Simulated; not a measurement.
## What BaCS3 (built on the sites of a database entry of BaCO3) distorts into

Wanted: the energy along a soft mode of BaCS3 (built on the sites of a database entry of BaCO3) and the structure at the end.

Main program and level: unnamed code; DFT PBEsol, scalar-relativistic, plane waves, PAW.

Most raw output is cut from this account.

The structure was built from a prototype and need not be the compound's stable phase.

## 1. Set-up

It takes space group R3m (No. 160, trigonal). Conventional cell: a = 6.478 Å, b = 6.478 Å, c = 9.141 Å, α = 90.00°, β = 90.00°, γ = 120.00°. Nearest to Ba lie 4 C at 3.16 to 3.74 Å and 12 S at 3.24 to 3.63 Å. Nearest to C lie 6 S at 1.71 to 3.60 Å and 4 Ba at 3.16 to 3.74 Å. Nearest to S lie 2 C at 1.71 to 3.60 Å and 4 Ba at 3.24 to 3.63 Å. Farther neighbours and most contacts between anions are not listed.

## 2. Phonons on a q mesh

The cell comes from relaxations at this level that are not shown. Stability and thermal properties need the whole zone. Linear response on a 2×2×2 q mesh gives force constants as far as a supercell of that size would, and the tensors from the zone-centre run are typed in so that the long-range dipole term is interpolated apart.

Contents of input.yaml:

```yaml
crystal:
  lattice:
    - [3.2391003176, 1.8700954403, 3.0470884048]
    - [-3.2391003176, 1.8700954403, 3.0470884048]
    - [0.0, -3.7401908806, 3.0470884048]
  atoms:
    - { symbol: Ba, position: [0.1057154144, 0.1057154144, 0.1057154144] }
    - { symbol: C, position: [0.4513926755, 0.4513926755, 0.4513926755] }
    - { symbol: S, position: [0.1386536028, 0.5961196436, 0.5961196436] }
    - { symbol: S, position: [0.5961196436, 0.1386536028, 0.5961196436] }
    - { symbol: S, position: [0.5961196436, 0.5961196436, 0.1386536028] }
kpoints:
  mp_grid: { grid: [6, 6, 6] }
hamiltonian:
  xc: pbesol
scf:
  occupations: { method: fixed }
output:
  eigenvalues: true
phonons:
  method: dfpt
  qmesh: [2, 2, 2]
  temperatures: { t_max: 1000, t_step: 50 }
  qpath:
    path:
      - [[0.0, 0.0, 0.0], [0.5, 0.5, 0.5], [0.58222208, 0.41777792, 0.5]]
      - [[0.5, -0.41777792, 0.41777792], [0.5, 0.0, 0.0], [0.0, 0.0, 0.0], [0.45888896, -0.45888896, 0.0]]
      - [[0.54111104, 0.0, 0.45888896], [0.5, 0.0, 0.5], [0.0, 0.0, 0.0]]
    npoints: 10
  non_analytic_term:
    high_frequency_dielectric_tensor: [[7.0137, 0.0, 0.0], [0.0, 7.0137, 0.0], [0.0, 0.0, 4.5434]]
    born_effective_charges:
      - { species: Ba, tensor: [[3.0521, 0.0, 0.0], [0.0, 3.0521, 0.0], [0.0, 0.0, 2.6794]] }
      - { species: C, tensor: [[2.8407, 0.0, 0.0], [0.0, 2.8407, 0.0], [0.0, 0.0, -0.963]] }
      - { species: S, tensor: [[-2.3214, -0.6186, 0.1614], [-0.6186, -1.6071, 0.0932], [0.2456, 0.1418, -0.5721]] }
      - { species: S, tensor: [[-2.3214, 0.6186, -0.1614], [0.6186, -1.6071, 0.0932], [-0.2456, 0.1418, -0.5721]] }
      - { species: S, tensor: [[-1.25, 0.0, 0.0], [0.0, -2.6786, -0.1863], [0.0, -0.2836, -0.5721]] }
    source: "zone-centre run at this cell"
```

Run with:

```sh
$ dft run input.yaml --threads 8 --pin off --max-ram 14336MiB --backend cpu --events-out ev --progress --plain --runs-dir out
```

The job ended after 2.3 min (8 threads of Arm Neoverse N1, shared host; peak memory 1.1 GiB; 17 min of CPU time).

Numbers from this step:

```
gap on the k-mesh                                       : 0.6910 eV
volume per atom                                         : 22.15 Å³
sum-rule residual before enforcement                    : 1.95e-5 eV/Å²
lowest frequency on the path                            : -54.93 cm⁻¹
point group                                             : 3m
highest frequency on the path or at a solved wavevector : 942.6 cm⁻¹
highest optical mode at the zone centre (no LO-TO term) : 906.2 cm⁻¹
lowest optical zone-centre mode                         : 54.47 cm⁻¹
lowest mode on the q mesh (acoustic modes at Γ apart)   : -54.93 cm⁻¹
```

Frequencies (cm⁻¹) solved at each irreducible wavevector; negative means imaginary. Frequencies by wavevector, by row:

| q in reciprocal lattice units | star | mode 1 | mode 2 | mode 3 | mode 4 | mode 13 | mode 14 | mode 15 |
| --- | --- | --- | --- | --- | --- | --- | --- | --- |
| 0 0 0 | 1 | 0 | 0 | 0 | 54.5 | 524.5 | 906.2 | 906.2 |
| 0 0 -0.5 | 3 | 41.1 | 41.4 | 77.3 | 91.6 | 518.5 | 891.9 | 934.2 |
| 0 -0.5 -0.5 | 3 | 35.2 | 47.3 | 67.3 | 83.1 | 517.4 | 921.5 | 923.2 |
| -0.5 -0.5 -0.5 | 1 | -54.9 | -54.9 | 49 | 80 | 522.6 | 942.6 | 942.6 |

Interpolated from a 2×2×2 q mesh, with the LO-TO term (at Γ the limit along the path; where Γ stands inside the path, tables give the limit on arrival). Phonon branches along the path, in cm⁻¹:

| point | branch 1 | branch 2 | branch 3 | branch 4 | branch 12 | branch 13 | branch 14 | branch 15 |
| --- | --- | --- | --- | --- | --- | --- | --- | --- |
| Γ | 0 | 0 | 0 | 108 | 492 | 528 | 906 | 906 |
| halfway | 29 | 29 | 58 | 94 | 494 | 526 | 923 | 923 |
| T | -55 | -55 | 49 | 80 | 498 | 523 | 943 | 943 |
| halfway | -54 | -51 | 49 | 80 | 498 | 522 | 942 | 942 |
| H2 | -51 | -40 | 49 | 80 | 497 | 522 | 939 | 940 |
| jump to H0 | -51 | -40 | 49 | 80 | 497 | 522 | 939 | 940 |
| halfway | 42 | 53 | 71 | 84 | 488 | 517 | 915 | 925 |
| L | 41 | 41 | 77 | 92 | 486 | 518 | 892 | 934 |
| halfway | 27 | 32 | 66 | 72 | 488 | 522 | 899 | 934 |
| Γ | 0 | 0 | 0 | 64 | 490 | 525 | 906 | 934 |
| halfway | 21 | 54 | 68 | 77 | 486 | 519 | 901 | 930 |
| S0 | 36 | 48 | 69 | 83 | 489 | 517 | 920 | 924 |
| jump to S2 | 36 | 48 | 69 | 83 | 489 | 517 | 920 | 924 |
| halfway | 36 | 48 | 68 | 83 | 489 | 517 | 921 | 923 |
| F | 35 | 47 | 67 | 83 | 489 | 517 | 922 | 923 |
| halfway | 43 | 43 | 67 | 89 | 490 | 522 | 914 | 921 |
| Γ | 0 | 0 | 0 | 77 | 490 | 526 | 906 | 924 |

Symmetry leaves 4 wavevectors to solve. The lowest mode among them, the acoustic zeros apart, lies at q = (-0.5, -0.5, -0.5) and is imaginary, 54.9i cm⁻¹, so the energy falls along it.

## 3. The mode frozen in, largest atomic shift 0 Å

The mode followed lies at q = (-0.5, -0.5, -0.5) with frequency 54.9i cm⁻¹ and is 2-fold degenerate, the softest among the wavevectors solved. At small amplitude the distorted cell has space group no. 8 by a symmetry search on the positions. The undistorted cell that holds it gives the zero of energy on the same k mesh.

System of this step: BaCS3 (built on the sites of a database entry of BaCO3). The structure is trigonal, space group R3m (No. 160). The conventional cell has a = 6.478 Å, b = 6.478 Å, c = 9.141 Å, α = 90.00°, β = 90.00°, γ = 120.00°. Nearest to Ba lie 4 C at 3.16 to 3.74 Å and 12 S at 3.24 to 3.63 Å. Nearest to C lie 6 S at 1.71 to 3.60 Å and 4 Ba at 3.16 to 3.74 Å. S has 2 C at 1.71 to 3.60 Å and 4 Ba at 3.24 to 3.63 Å nearest. Farther neighbours and most contacts between anions are not listed.

Contents of input.yaml:

```yaml
crystal:
  lattice:
    - [6.4782006351, 0.0, 0.0]
    - [3.2391003176, 5.6102863208, 0.0]
    - [0.0, 3.7401908806, 6.0941768097]
  atoms:
    - { symbol: Ba, position: [0.0528577072, 0.8942845856, 0.1585731216] }
    - { symbol: Ba, position: [0.5528577072, 0.8942845856, 0.6585731216] }
    - { symbol: C, position: [0.2256963377, 0.5486073245, 0.6770890132] }
    - { symbol: C, position: [0.7256963377, 0.5486073245, 0.1770890132] }
    - { symbol: S, position: [0.0693268014, 0.4038803564, 0.665446445] }
    - { symbol: S, position: [0.5693268014, 0.4038803564, 0.165446445] }
    - { symbol: S, position: [0.5267928422, 0.4038803564, 0.665446445] }
    - { symbol: S, position: [0.0267928422, 0.4038803564, 0.165446445] }
    - { symbol: S, position: [0.0693268014, 0.8613463972, 0.665446445] }
    - { symbol: S, position: [0.5693268014, 0.8613463972, 0.165446445] }
kpoints:
  mp_grid: { grid: [6, 6, 6] }
hamiltonian:
  xc: pbesol
scf:
  occupations: { method: gaussian, width: 0.02 }
output:
  forces: true
  stress: true
  eigenvalues: true
```

Run time: 6.2 s. Hardware: 8 threads; peak memory 0.85 GiB.

This step gave:

```yaml
pressure: -0.001967 GPa
gap_on_the_k_mesh: 0.6912 eV
energy_from_the_undistorted_cell: 0 meV/atom
```

At this level the gap is 0.69 eV on the k-mesh of the self-consistent run, which can miss the band edges.

## 4. The mode frozen in, largest atomic shift 0.32 Å

The atoms are moved along the unstable eigenvector, the largest shift by 0.32 Å, with the cell fixed.

Contents of input.yaml:

```yaml
crystal:
  lattice:
    - [6.4782006351, 0.0, 0.0]
    - [3.2391003176, 5.6102863208, 0.0]
    - [0.0, 3.7401908806, 6.0941768097]
  atoms:
    - { symbol: Ba, position: [0.0638740572, 0.9053009357, 0.1585731216] }
    - { symbol: Ba, position: [0.5418413571, 0.8832682356, 0.6585731216] }
    - { symbol: C, position: [0.2089216819, 0.5318326687, 0.6770890132] }
    - { symbol: C, position: [0.7424709936, 0.5653819804, 0.1770890132] }
    - { symbol: S, position: [0.0659945158, 0.3587529227, 0.7072415931] }
    - { symbol: S, position: [0.5726590869, 0.4490077901, 0.1236512969] }
    - { symbol: S, position: [0.5025629826, 0.4035216497, 0.6445488709] }
    - { symbol: S, position: [0.0510227018, 0.4042390631, 0.186344019] }
    - { symbol: S, position: [0.0480705206, 0.8580141117, 0.6445488709] }
    - { symbol: S, position: [0.5905830822, 0.8646786828, 0.186344019] }
kpoints:
  mp_grid: { grid: [6, 6, 6] }
hamiltonian:
  xc: pbesol
scf:
  occupations: { method: gaussian, width: 0.02 }
output:
  forces: true
  stress: true
  eigenvalues: true
```

It took 14 s on 8 threads; peak memory 0.97 GiB.

Numbers from this step:

```yaml
pressure: -0.3175 GPa
gap_on_the_k_mesh: 0.9959 eV
energy_from_the_undistorted_cell: -4.37 meV/atom
```

The energy, extrapolated to zero smearing, is -4.37 meV/atom against the undistorted cell.

The run ends at a pressure of -0.32 GPa, with forces up to 0.42 eV/Å.

## 5. Energy along the mode, all amplitudes (two of the runs are shown above)

An imaginary frequency means negative curvature, so the energy should fall and then rise again as anharmonic terms take over.

Numbers from this step:

* depth at the lowest point sampled: 4.37 meV/atom
* largest atomic shift at that point: 0.32 Å

The energy from the parent by largest atomic shift:

| largest atomic shift (Å) | energy from the parent (meV/atom) |
| --- | --- |
| 0.000 | 0 |
| 0.040 | -0.152 |
| 0.080 | -0.59 |
| 0.140 | -1.67 |
| 0.220 | -3.40 |
| 0.320 | -4.37 |
| 0.450 | 1.28 |
| 0.600 | 28.9 |

Displacement at unit largest shift by atom:

| atom | x (Å) | y (Å) | z (Å) | size |
| --- | --- | --- | --- | --- |
| Ba1 | 0.34 | 0.19 | 0.00 | 0.39 |
| Ba2 | -0.34 | -0.19 | 0.00 | 0.39 |
| C3 | -0.51 | -0.29 | 0.00 | 0.59 |
| C4 | 0.51 | 0.29 | 0.00 | 0.59 |
| S5 | -0.52 | -0.30 | 0.80 | 1.00 |
| S6 | 0.52 | 0.30 | -0.80 | 1.00 |
| S7 | -0.49 | -0.25 | -0.40 | 0.68 |
| S8 | 0.49 | 0.25 | 0.40 | 0.68 |
| S9 | -0.46 | -0.30 | -0.40 | 0.68 |
| S10 | 0.46 | 0.30 | 0.40 | 0.68 |

The lowest of the steps tried is at 0.32 Å, 4.37 meV/atom below the parent; the bottom of the well need not coincide with a step.

## 6. Relaxing from the distorted cell

Starting from the lowest point found, all atoms and the cell are let go, so that strain and other modes of the same symmetry can join in.

Changes to input.yaml since step 4:

```diff
@@ -21,3 +21,3 @@
 scf:
-  occupations: { method: gaussian, width: 0.02 }
+  occupations: { method: fixed }
 output:
@@ -26 +26,6 @@
   eigenvalues: true
+relax:
+  adjacent_minimum: "off"
+  f_tol: 0.002
+  max_steps: 120
+  cell: { stress_tol: 0.03 }
```

The job ended after 3.8 min (8 threads; peak memory 1.1 GiB; 29 min of CPU time).

Step by step:

| step | energy less that of the first step (eV) | largest force component (eV/Å) | pressure (GPa) | volume (Å³) |
| --- | --- | --- | --- | --- |
| 1 | 0.0000 | 0.3626 | -0.32 | 221.49 |
| 2 | -0.0316 | 0.3453 | -0.44 | 225.34 |
| 3 | 0.0345 | 1.0653 | -0.47 | 226.46 |
| 4 | -0.0527 | 0.2403 | -0.29 | 225.34 |
| 5 | -0.0729 | 0.1057 | -0.01 | 226.69 |
| 6 | -0.0750 | 0.0735 | 0.05 | 227.40 |
| 7 | -0.0773 | 0.0278 | 0.02 | 228.08 |
| 8 | -0.0776 | 0.0111 | 0.01 | 228.14 |
| 9 | -0.0776 | 0.0036 | -0.01 | 228.34 |
| 10 | -0.0776 | 0.0034 | 0.00 | 228.23 |
| 11 | -0.0776 | 0.0004 | 0.00 | 228.26 |
| 12* | -0.0811 | 0.0004 | 0.02 | 228.26 |
| 13 | -0.0811 | 0.0020 | 0.00 | 228.53 |
| 14* | -0.0812 | 0.0020 | 0.00 | 228.53 |

Relaxation steps marked * repeat the geometry before them on a plane-wave basis chosen anew for their cell, so energy and pressure can jump there. Relaxation step 3 was tried and not accepted.

Forces are held to the 2 operations that the run works with; a distortion that breaks them can't arise in this run.

| cell as run | before | after | change |
| --- | --- | --- | --- |
| a (Å) | 6.478 | 6.457 | -0.3 % |
| b (Å) | 6.478 | 6.457 | -0.3 % |
| c (Å) | 7.150 | 7.306 | +2.2 % |
| α (°) | 63.06 | 65.50 | +3.9 % |
| β (°) | 90.00 | 91.30 | +1.4 % |
| γ (°) | 60.00 | 59.66 | -0.6 % |
| volume (Å³/atom) | 22.15 | 22.85 | +3.2 % |

The atoms that moved most (Å, as changes of fractional coordinates times the final cell):

| atom | dx | dy | dz | length |
| --- | --- | --- | --- | --- |
| S9 | -0.150 | -0.071 | -0.095 | 0.191 |
| S7 | -0.136 | -0.094 | -0.095 | 0.191 |
| Ba2 | -0.148 | -0.086 | -0.059 | 0.181 |
| S8 | 0.123 | 0.059 | 0.080 | 0.158 |
| S10 | 0.113 | 0.077 | 0.080 | 0.158 |
| Ba1 | 0.133 | 0.077 | 0.037 | 0.158 |
| S6 | 0.133 | 0.077 | -0.032 | 0.157 |
| C4 | 0.122 | 0.070 | 0.016 | 0.141 |

Final coordinates:

```
Ba C S
1.0
     6.45603    0.01882   -0.09728
     3.24431    5.58168   -0.09728
    -0.08065    3.66201    6.32184
Ba C S
2 2 6
Direct
  0.07973 0.91492 0.16482
  0.52320 0.87436 0.64884
  0.19460 0.52451 0.67009
  0.75601 0.57596 0.18005
  0.06432 0.33984 0.72448
  0.58480 0.46582 0.11898
  0.48459 0.39682 0.62911
  0.06928 0.40626 0.19926
  0.02594 0.85548 0.62911
  0.60552 0.87002 0.19926
```

Numbers from this step:

- pressure: 0.003871 GPa
- gap on the k-mesh: 1.303 eV
- volume per atom: 22.85 Å³

The distorted start has space group Cm; the relaxation ends in Cm.

## 7. Results

```json
{
  "unstable mode of the parent": "q = (-0.5, -0.5, -0.5), 55i cm⁻¹",
  "depth at the lowest point sampled": "4.37 meV/atom",
  "largest atomic shift at that point": "0.32 Å",
  "space group reached (within 0.01 Å)": "Cm",
  "energy gained over the parent (first relaxation, on the mesh of the frozen mode)": "12.5 meV/atom",
  "volume per atom, phase reached": "22.9 Å³",
  "gap on the k-mesh, phase reached": "1.30 eV"
}
```

Along this mode the structure falls into Cm, 12.5 meV/atom below the parent. At the parent's cell the well is 4.37 meV/atom deep on the steps tried, with its lowest point at a shift of 0.32 Å. Relaxing atoms and cell changes the gain by +8.12 meV/atom against the lowest step (energies at zero smearing). Most of the total comes from this relaxation. The modes of the phase reached were not computed on this path. Of the 3 patterns followed to their end from this parent, this one ends 2.60 meV/atom above the lowest, Cc. Each path keeps the symmetry of its pattern, so a lower phase may lie along a pattern not tried. The program warns that the interpolation holds no quadrupole term, so branches close to Γ can be off in this crystal. Spin-orbit coupling is left out, which can matter for the heavy elements here. The starting cell was built on a prototype and not taken from a measurement, so the phase need not exist.

[Logs are printed without paths, hosts, clocks, repeated set-up lines and the standing remarks that a program may print on its own settings, such as how far it seeks lower states.]

[Hosts, paths, dates, database ids (printed as entryN), source tags and the programs' standing remarks are cut or masked in the printed files.]
